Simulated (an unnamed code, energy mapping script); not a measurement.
# GdN in the rock-salt structure: exchange couplings from total energies

How strongly do the moments of GdN in the rock-salt structure couple under HSE06? The plan is to run several orders and fit a Heisenberg model.

Method: HSE06; plane waves, collinear spin, no spin–orbit coupling, in the unnamed code.

### Step 1. The starting structure

Symmetry: Fm-3m, No. 225, cubic system. Conventional cell: a = 5.001 Å, b = 5.001 Å, c = 5.001 Å, α = 90.00°, β = 90.00°, γ = 90.00°. Nearest to Gd lie 6 N at 2.50 Å. Nearest to N lie 6 Gd at 2.50 Å. rocksalt prototype, lattice guessed from radii. Farther neighbours and most contacts between anions are not listed.

Structure file:

```cif
data_structure
_symmetry_space_group_name_H-M 'P 1'
_symmetry_Int_Tables_number 1
_cell_length_a 3.5361
_cell_length_b 3.5361
_cell_length_c 3.5361
_cell_angle_alpha 60.000
_cell_angle_beta 60.000
_cell_angle_gamma 60.000
_cell_volume 31.26
loop_
_atom_site_label
_atom_site_type_symbol
_atom_site_fract_x
_atom_site_fract_y
_atom_site_fract_z
_atom_site_occupancy
Gd1 Gd 0.00000 0.00000 0.00000 1
N2 N 0.50000 0.50000 0.50000 1
```

This cell was built for the study (rocksalt prototype, lattice guessed from radii), not taken from an experiment; the compound need not form in this structure.

The cell was relaxed beforehand in the unnamed code under PBE with U = 4.8 eV on Gd f, ortho-atomic projectors, from parallel moments.

A hybrid functional removes part of the self-interaction of all shells with no element-specific parameter, at many times the cost.

### Step 2. Order 1: parallel, cell A of 4 atoms

Each cell gets its own parallel run on the same mesh, so that most of the mesh error cancels in the differences.

File input.yaml:

```yaml
crystal:
  lattice:
    - [0.0, -2.500372145, -2.500372145]
    - [-2.500372145, 0.0, -2.500372145]
    - [2.500372145, 2.500372145, -5.00074429]
  atoms:
    - { symbol: Gd, position: [0.5, 0.5, 0.5], spin: 7.0 }
    - { symbol: Gd, position: [0.0, 0.0, 0.0], spin: 7.0 }
    - { symbol: "N", position: [0.75, 0.75, 0.75] }
    - { symbol: "N", position: [0.25, 0.25, 0.25] }
magnetization:
  spin_polarized: true
kpoints:
  mp_grid: { grid: [6, 6, 6] }
hamiltonian:
  xc: hse06
scf:
  occupations: { method: fermi_dirac, width: 0.05 }
output:
  eigenvalues: true
```

The run is started by

```bash
> dft run input.yaml --threads 4 --pin off --max-ram 8192MiB --backend cpu --events-out ev --progress --plain --runs-dir out
```

Numbers of over 12 decimals in the logs are rounded to 6 here.

Output:

```text
Engine: dft, aarch64-unknown-linux-gnu
Pseudopotentials: kind: paw
Pseudopotential: Gd, paw, valence charge 18, recommended cutoff 420 eV (normal), Gd.paw
Pseudopotential: N, paw, valence charge 5, recommended cutoff 420 eV (normal), N.paw
Functional definition: HSE06
  parameter a = 0.25
  parameter omega = 0.11/bohr
  exchange = pbe_x - a*pbe_x_sr(omega) + a*exact_x_sr(omega)
  correlation = pbe_c
Crystal: 4 atoms, lattice volume = 62.528 Å³
Basis set: ecut = 420 eV, 1219 PW (Γ)
Bands: 36, of which v1, the nominal top of the filled ones, is band 23 counted from 1 (22 counted from 0)
Symmetry: 24 space group operations
Space group: Fm-3m (ITA 225), of the structure as read, at distance tolerance 4.0e-5 Å
Magnetic group: BNS 225.116 (UNI 1618), of the structure as read, at distance tolerance 4.0e-5 Å
k-points: 32 of 216
Non-local potential: Gd, projectors of the file, l = 0: 3, l = 1: 2, l = 2: 2, l = 3: 3
Non-local potential: N, projectors of the file, l = 0: 2, l = 1: 2, l = 2: 1
PAW form: soft (Blöchl's): semilocal exchange-correlation on the pseudo side does not see the compensation charge
PAW frozen core: Gd, regenerated for the run's functional, and the local potential with it (the file was generated under x = pbe(κ = 0.804, μ = 0.219515), c = pbe(β = 0.066725))
PAW frozen core: N, regenerated for the run's functional, and the local potential with it (the file was generated under x = pbe(κ = 0.804, μ = 0.219515), c = pbe(β = 0.066725))
PAW one-centre angular grid: Gd, 590 points (default); XC on 96 Gauss nodes
PAW one-centre angular grid: N, 110 points (default); XC on 64 Gauss nodes
Initial density: superposition of atomic densities (chi_scale 0.1, normalization cell, long waves kept (reshape's long-wave potential 0.00 eV rms))
Starting moments: Σ|m| = 14 μB on 2 of 4 sites
Initial wavefunctions: pseudopotential atomic-orbital guess
Functional: x = pbe(κ = 0.804, μ = 0.219515), c = pbe(β = 0.066725), warm-up for x = pbe(κ = 0.804, μ = 0.219515) + 0.25 (exact − pbe) at short range (hse, ω = 0.207870 Å⁻¹), c = pbe(β = 0.066725); HSE06 as pw.x's `hse` composes it (authors' and Libxc's form: `xc: wpbeh`)
iter 1 solved again at ethr=4.26e-3 eV; its pass at ethr=1.00e-1 eV (dr2=1.96e0 eV) is discarded
SCF iter   1: F=—  HF=-19432.430993 eV  |F-HF|=—  |Δ(HF+E_count)|=         —  Δρ=2.90e-1 (↑2.40e-1 ↓2.90e-1)  dr2=1.91e0  dr2_m=4.01e1  M=14.000 μB ∫|m|=14.669 μB  β_m=1.00  ethr=4.26e-3  ⟨swp⟩=3.5  Hψ=10529  notcnv=0
preconditioner: auto → Kerker (q_TF=auto, 2.592 Å⁻¹)  [metal: Δε(μ)=0.094 eV  Ē_g=11.183 eV  σ=0.050 eV  W_gap=0.44  n_scr=22 (ndim 8)  ℏωp=30.4 eV  f_vac=0.000  D(μ)=0.34/eV (n_scr^D=0)]
spin=Collinear: Kerker preconditioning applied to the charge; magnetization (m = ρ↑ − ρ↓) channel mixes plain (no charge-response kernel on spin).
SCF iter   2: F=—  HF=-19425.633491 eV  |F-HF|=—  |Δ(HF+E_count)|=    6.80e0  Δρ=3.46e-2 (↑2.11e-2 ↓3.46e-2)  dr2=5.25e-1  dr2_m=2.65e-1  M=14.000 μB ∫|m|=14.405 μB  β_m=1.00  ethr=4.15e-3  ⟨swp⟩=3.9  Hψ=6433  notcnv=0  defer=3
preconditioner: auto → none  [insulator: Δε(μ)=0.195 eV  Ē_g=11.176 eV  σ=0.050 eV  W_gap=0.75  n_scr=22 (ndim 8)  ℏωp=30.4 eV  f_vac=0.000  D(μ)=0.11/eV (n_scr^D=0)]
SCF iter   3: F=—  HF=-19431.706275 eV  |F-HF|=—  |Δ(HF+E_count)|=    6.07e0  Δρ=1.14e-2 (↑1.14e-2 ↓1.13e-2)  dr2=2.51e-1  dr2_m=1.46e-3  M=14.000 μB ∫|m|=14.362 μB  β_m=1.00  ethr=1.14e-3  ⟨swp⟩=3.6  Hψ=5449  notcnv=0  defer=4
SCF iter   4: F=—  HF=-19435.354821 eV  |F-HF|=—  |Δ(HF+E_count)|=    3.65e0  Δρ=3.92e-3 (↑3.92e-3 ↓3.02e-3)  dr2=2.54e-2  dr2_m=1.57e-3  M=14.000 μB ∫|m|=14.352 μB  β_m=0.30  ethr=5.45e-4  ⟨swp⟩=3.4  Hψ=5620  notcnv=0  defer=5
SCF iter   5: F=—  HF=-19437.067442 eV  |F-HF|=—  |Δ(HF+E_count)|=    1.71e0  Δρ=3.28e-3 (↑1.23e-3 ↓3.28e-3)  dr2=4.35e-3  dr2_m=1.39e-3  M=14.000 μB ∫|m|=14.344 μB  β_m=1.00  ethr=5.52e-5  ⟨swp⟩=4.2  Hψ=6996  notcnv=0  defer=8
SCF iter   6: F=—  HF=-19437.931865 eV  |F-HF|=—  |Δ(HF+E_count)|=   8.64e-1  Δρ=2.36e-3 (↑2.36e-3 ↓1.48e-3)  dr2=4.82e-3  dr2_m=4.13e-4  M=14.000 μB ∫|m|=14.340 μB  β_m=1.00  ethr=9.45e-6  ⟨swp⟩=3.6  Hψ=5999  notcnv=0  defer=4
SCF iter   7: F=—  HF=-19438.319747 eV  |F-HF|=—  |Δ(HF+E_count)|=   3.88e-1  Δρ=9.67e-4 (↑9.67e-4 ↓4.64e-4)  dr2=6.89e-4  dr2_m=1.66e-4  M=14.000 μB ∫|m|=14.349 μB  β_m=1.00  ethr=9.45e-6  ⟨swp⟩=3.0  Hψ=6405  notcnv=0  defer=2
SCF iter   8: F=—  HF=-19438.506225 eV  |F-HF|=—  |Δ(HF+E_count)|=   1.86e-1  Δρ=4.12e-4 (↑4.12e-4 ↓2.91e-4)  dr2=1.17e-4  dr2_m=3.73e-5  M=14.000 μB ∫|m|=14.356 μB  β_m=1.00  ethr=1.50e-6  ⟨swp⟩=3.5  Hψ=5893  notcnv=0  defer=2
iter 9 solved again at ethr=5.92e-9 eV; its pass at ethr=2.55e-7 eV (dr2=2.72e-6 eV) is discarded
[...]
spin-set hold released at iteration 9 (site moments contracting): the magnetisation degrees of freedom join the quasi-Newton model from the next iteration; the mixer history was flushed
[...]
SCF 1 converged in 20 iterations: F = -19438.692904 eV  dr2 = 6.74e-12
  greatest PAW one-centre occupation: 0.999 electrons in one spin orbital (limit 2), on the Gd atom at site 1 (counted from 0), in its partial waves of l = 0
Initial density: handed on by an earlier stage of this run
[...]
Frozen-core exchange: fock
[...]
preconditioner: auto → Kerker (q_TF=auto, 2.592 Å⁻¹)  [metal: Δε(μ)=0.101 eV  Ē_g=15.988 eV  σ=0.050 eV  W_gap=0.47  n_scr=22 (ndim 8)  ℏωp=30.4 eV  f_vac=0.000  D(μ)=0.11/eV (n_scr^D=0)]
spin=Collinear: Kerker preconditioning applied to the charge; magnetization (m = ρ↑ − ρ↓) channel mixes plain (no charge-response kernel on spin).
[...]
SCF iter   5: F=—  HF=-19443.941559 eV  |F-HF|=—  |Δ(HF+E_count)|=   4.98e-5  Δρ=1.83e-4 (↑1.30e-4 ↓1.83e-4)  dr2=2.72e-5  dr2_m=4.11e-6  M=14.000 μB ∫|m|=14.507 μB  β_m=0.89  ethr=1.04e-6  ⟨swp⟩=3.9  Hψ=5586  notcnv=0  defer=6
SCF iter   6: F=-19443.941569 eV  HF=-19443.941579 eV  |F-HF|=9.80e-6  |Δ(HF+E_count)|=   2.04e-5  Δρ=1.00e-4 (↑1.00e-4 ↓3.43e-5)  dr2=9.78e-6  dr2_m=1.30e-6  M=14.000 μB ∫|m|=14.511 μB  ethr=5.46e-8  ⟨swp⟩=4.3  Hψ=6405  notcnv=0
SCF 2 stopped early in 6 iterations: F = -19443.941569 eV  dr2 = 9.78e-6
  greatest PAW one-centre occupation: 1.002 electrons in one spin orbital (limit 2), on the Gd atom at site 1 (counted from 0), in its partial waves of l = 0
hybrid outer 1: dexx = +6.180e-2 eV, tail = 6.53e-4 eV
Exchange kernel: α = 0.2500, screened, ω = 0.2079 Å⁻¹, Wigner–Seitz truncation, v(0) = 1046.1516 eV·Å³, q-mesh 6×6×6, nearest image of the exchange supercell L = 21.22 Å, pair-density grid 24×24×40, without the augmentation charges, whose exchange is taken in its separable form by FFT convolution over the k-point mesh (the finest that the files' search goes to), smooth part of the exact exchange by density-matrix convolution
Frozen-core exchange: fock
SCF iter   1: F=—  HF=-19443.938938 eV  |F-HF|=—  |Δ(HF+E_count)|=         —  Δρ=1.69e-4 (↑1.69e-4 ↓1.01e-4)  dr2=5.33e-5  dr2_m=1.70e-6  M=14.000 μB ∫|m|=14.513 μB  β_m=0.30  ethr=7.10e-6  ⟨swp⟩=4.1  Hψ=4973  notcnv=0
preconditioner: auto → Kerker (q_TF=auto, 2.592 Å⁻¹)  [metal: Δε(μ)=0.012 eV  Ē_g=16.057 eV  σ=0.050 eV  W_gap=0.06  n_scr=22 (ndim 8)  ℏωp=30.4 eV  f_vac=0.000  D(μ)=0.14/eV (n_scr^D=0)]
spin=Collinear: Kerker preconditioning applied to the charge; magnetization (m = ρ↑ − ρ↓) channel mixes plain (no charge-response kernel on spin).
SCF iter   2: F=—  HF=-19443.938967 eV  |F-HF|=—  |Δ(HF+E_count)|=   2.84e-5  Δρ=1.75e-4 (↑1.75e-4 ↓8.09e-5)  dr2=4.56e-5  dr2_m=2.36e-6  M=14.000 μB ∫|m|=14.514 μB  β_m=0.53  ethr=1.10e-7  ⟨swp⟩=4.7  Hψ=5664  notcnv=0
iter 3 solved again at ethr=9.15e-9 eV; its pass at ethr=9.85e-8 eV (dr2=4.21e-6 eV) is discarded
SCF iter   3: F=—  HF=-19443.938959 eV  |F-HF|=—  |Δ(HF+E_count)|=   7.25e-6  Δρ=6.67e-5 (↑6.67e-5 ↓5.27e-5)  dr2=4.32e-6  dr2_m=8.47e-7  M=14.000 μB ∫|m|=14.515 μB  β_m=0.62  ethr=9.15e-9  ⟨swp⟩=4.1  Hψ=8834  notcnv=0  defer=20
SCF iter   4: F=—  HF=-19443.938961 eV  |F-HF|=—  |Δ(HF+E_count)|=   1.26e-6  Δρ=4.32e-5 (↑2.57e-5 ↓4.32e-5)  dr2=1.04e-6  dr2_m=2.53e-7  M=14.000 μB ∫|m|=14.515 μB  β_m=0.81  ethr=8.53e-9  ⟨swp⟩=4.2  Hψ=4512  notcnv=0  defer=9
SCF iter   5: F=—  HF=-19443.938961 eV  |F-HF|=—  |Δ(HF+E_count)|=   1.14e-7  Δρ=2.96e-5 (↑2.96e-5 ↓9.30e-6)  dr2=1.10e-6  dr2_m=1.03e-7  M=14.000 μB ∫|m|=14.516 μB  β_m=0.80  ethr=2.21e-9  ⟨swp⟩=4.5  Hψ=5381  notcnv=0
SCF iter   6: F=—  HF=-19443.938961 eV  |F-HF|=—  |Δ(HF+E_count)|=   1.91e-8  Δρ=1.51e-5 (↑1.51e-5 ↓4.38e-6)  dr2=2.98e-7  dr2_m=2.49e-8  M=14.000 μB ∫|m|=14.516 μB  β_m=0.90  ethr=2.21e-9  ⟨swp⟩=3.2  Hψ=4090  notcnv=0  defer=18
SCF iter   7: F=-19443.938961 eV  HF=-19443.938961 eV  |F-HF|=4.07e-10  |Δ(HF+E_count)|=   9.01e-9  Δρ=2.20e-6 (↑2.20e-6 ↓1.78e-6)  dr2=1.94e-9  dr2_m=1.86e-9  M=14.000 μB ∫|m|=14.516 μB  ethr=6.43e-10  ⟨swp⟩=4.4  Hψ=5079  notcnv=0  defer=12
SCF 3 converged in 7 iterations: F = -19443.938961 eV  dr2 = 1.94e-9
hybrid outer 2: dexx = +1.930e-5 eV, tail = 2.43e-7 eV, Δε = 1.89e-2 eV (about 5.95e-4 eV left of the loop's levels)
this state was not tested for a lower state beside it, because the functional holds exact exchange (a hybrid, or Hartree-Fock), whose exchange loop this test does not read (fock_operator); the stability check (scf.self_checks: high) cannot read this state: a pseudopotential is PAW: the check reads norm-conserving sets alone
hybrid SCF converged: 2 outer / 13 inner (+20 warm-up), last move |dexx| = 1.93e-5 eV, tail = 2.43e-7 eV
Magnetization: 14.0000 μB (30.0000 up, 16.0000 down)
Absolute magnetization: 14.5164 μB (∫|ρ↑−ρ↓|, with the PAW one-centre terms)
Spin contamination: 0.0440 ħ² per cell (⟨S²⟩ above its minimum at these occupations)
Per-site moments (μB) at R_I (Å): [(6.947492, 1.031404), (6.947492, 1.031404), (-0.127634, 1.031404), (-0.127634, 1.031404)]
Free energy (F): -19443.938960 eV
Frozen-core exchange: fock
Harris-Foulkes:  -19443.938960 eV  (|F-HF|=4.07e-10)
Internal energy: -19443.937994 eV  (E = F + TS)
E sigma→0 (E₀):  -19443.938477 eV
Entropy (-TS):   -0.000966 eV (-0.242 meV/atom)
Fermi energy:    14.049893 eV
--- Per-component energies (eV) ---
  E_band       = 38.733335
  E_kinetic    = 1065.850288
  E_local      = -3816.257834  (includes V_loc(G=0)·N_el)
  E_nonlocal   = 658.884123
  E_hartree    = 1561.928931
  E_xc         = -472.013759
  E_vxc        = -526.905402  (∫ρ·V_xc dr)
  E_exx        = -143.566101  (= α·E_x^exact, valence–valence)
  E_paw        = -13127.234474  (= ΣΔE_a)
  E_vpaw       = -179.564923  (= ΣTr[D̂ρ^β])
  E_aug_tail   = 0.000183  (compensation charges beyond the density's cutoff)
  E_ewald      = -5172.356786
  E_core_change = 0.827435  (= ΣΔE_core)
  E_smearing   = -0.000966  (= −TS)
  E_closure    = -0.000000  (closes the sum)
  Σ components = -19443.938960   (vs F -19443.938960, Δ=-3.64e-12)
--- Band table (eV; the first three rows and the last of 64) ---
  k-point 0 ↑: bands = [... 19 lower, 8.1263, 8.1264, 8.1264, 8.1298, 8.1488, 9.0836, 11.0485, 11.0485, ... 9 higher]
  k-point 1 ↑: bands = [... 19 lower, 8.0763, 8.1174, 8.1174, 8.1265, 8.1296, 9.3983, 11.1942, 11.1942, ... 9 higher]
  k-point 2 ↑: bands = [... 19 lower, 8.0489, 8.0941, 8.0941, 8.1272, 8.1289, 10.1533, 11.6095, 11.6095, ... 9 higher]
  k-point 31 ↓: bands = [... 19 lower, 19.0091, 19.7641, 19.7641, 19.9260, 19.9260, 20.0677, 20.0677, 20.1219, ... 9 higher]
```

The job ended after 56 s (4 threads of Arm Neoverse V2, shared host; peak memory 2.5 GiB).

In the SCF lines HF is the Harris–Foulkes energy and dr2 the Hartree energy of the density residual, in eV; the loop may stop once dr2 is under the threshold and the program's other checks hold. Hψ counts applications of the Hamiltonian.

Spin moment in the sphere by atom:

| atom | spin moment in the sphere (μB) |
| --- | --- |
| Gd1 | 6.95 |
| Gd2 | 6.95 |
| N3 | -0.13 |
| N4 | -0.13 |

The run ends ferromagnetic.

### Step 3. Compensated +− start in cell A (4 atoms)

This order reverses 6 of the 12 neighbours at 3.54 Å and 6 of the 6 neighbours at 5.00 Å, counted for an average magnetic atom.

Changes to input.yaml since step 2:

```diff
@@ -7,3 +7,3 @@
     - { symbol: Gd, position: [0.5, 0.5, 0.5], spin: 7.0 }
-    - { symbol: Gd, position: [0.0, 0.0, 0.0], spin: 7.0 }
+    - { symbol: Gd, position: [0.0, 0.0, 0.0], spin: -7.0 }
     - { symbol: "N", position: [0.75, 0.75, 0.75] }
```

Output:

```text
[...]
Crystal: 4 atoms, lattice volume = 62.528 Å³
Basis set: ecut = 420 eV, 1219 PW (Γ)
Bands: 36, of which v1, the nominal top of the filled ones, is band 23 counted from 1 (22 counted from 0)
Symmetry: 12 space group operations
[...]
k-points: 32 of 216
[...]
Starting moments: Σ|m| = 14 μB on 2 of 4 sites
Starting magnetic order: antiferromagnet; a translation exchanges its spin sublattices: spin-degenerate at every k-point
[...]
the translation (0.5, 0.5, 0.5) carries every atom to within crystal.symmetry.tolerance of an atom of its element with the starting moment reversed, but both spin channels are solved: under a hybrid functional one channel is solved only on norm-conserving pseudopotentials (hamiltonian.pseudopotentials.kind)
[...]
SCF iter  17: F=-19438.675407 eV  HF=-19438.675407 eV  |F-HF|=1.13e-10  |Δ(HF+E_count)|=  7.42e-10  Δρ=5.97e-7 (↑4.32e-7 ↓5.97e-7)  dr2=2.04e-10  dr2_m=1.01e-10  M=-0.000 μB ∫|m|=14.028 μB  ethr=1.37e-11  ⟨swp⟩=4.2  Hψ=5389  notcnv=0
SCF 1 converged in 17 iterations: F = -19438.675407 eV  dr2 = 2.04e-10
[...]
Frozen-core exchange: fock
[...]
SCF 2 stopped early in 6 iterations: F = -19443.925244 eV  dr2 = 1.33e-5
[...]
hybrid outer 1: dexx = +6.100e-2 eV, tail = 6.21e-4 eV
[...]
Frozen-core exchange: fock
[...]
SCF 3 converged in 5 iterations: F = -19443.922963 eV  dr2 = 3.96e-8
[...]
Magnetization: 0.0000 μB (23.0000 up, 23.0000 down)
Absolute magnetization: 14.1996 μB (∫|ρ↑−ρ↓|, with the PAW one-centre terms)
[...]
Per-site moments (μB) at R_I (Å): [(6.935166, 1.031404), (-6.935167, 1.031404), (2.887132944517834e-6, 1.031404), (2.887132944965843e-6, 1.031404)]
Free energy (F): -19443.922963 eV
Frozen-core exchange: fock
[...]
Internal energy: -19443.922960 eV  (E = F + TS)
E sigma→0 (E₀):  -19443.922961 eV
Entropy (-TS):   -0.000003 eV (-0.001 meV/atom)
Fermi energy:    14.004222 eV
[...]
--- Band table (eV; the first three rows and the last of 64) ---
  k-point 0 ↑: bands = [... 19 lower, 11.0720, 13.5467, 13.5544, 13.5544, 17.6766, 17.6766, 17.6837, 18.3104, ... 9 higher]
  k-point 1 ↑: bands = [... 19 lower, 11.1910, 13.1099, 13.3171, 13.3171, 17.6209, 17.8311, 17.8311, 18.7374, ... 9 higher]
  k-point 2 ↑: bands = [... 19 lower, 11.5251, 12.1591, 12.7719, 12.7719, 17.5306, 18.2197, 18.2197, 18.8568, ... 9 higher]
  k-point 31 ↓: bands = [... 19 lower, 11.7721, 11.8308, 11.9936, 12.0882, 18.1213, 18.1395, 19.0389, 19.2545, ... 9 higher]
```

The job ended after 55 s (4 threads; peak memory 2.5 GiB).

Spin moment in the sphere by atom:

| atom | spin moment in the sphere (μB) |
| --- | --- |
| Gd1 | 6.94 |
| Gd2 | -6.94 |
| N3 | 0.00 |
| N4 | 0.00 |

The run ends antiferromagnetic, 7.76 meV a magnetic atom above the parallel order of its cell.

(Continued in part 2 of 2.)

[Logs and program files are shortened in this print: banners, set-up blocks, solver, clock and traceback lines can be left out without a mark of their own.]

[Logs are printed without paths, hosts, clocks, repeated set-up lines and the standing remarks that a program may print on its own settings, such as how far it seeks lower states.]

[Hosts, paths, dates, database ids (printed as entryN), source tags and the programs' standing remarks are cut or masked in the printed files.]

[Where a cell is said to come from a database of computed structures, the database is the Materials Project.]
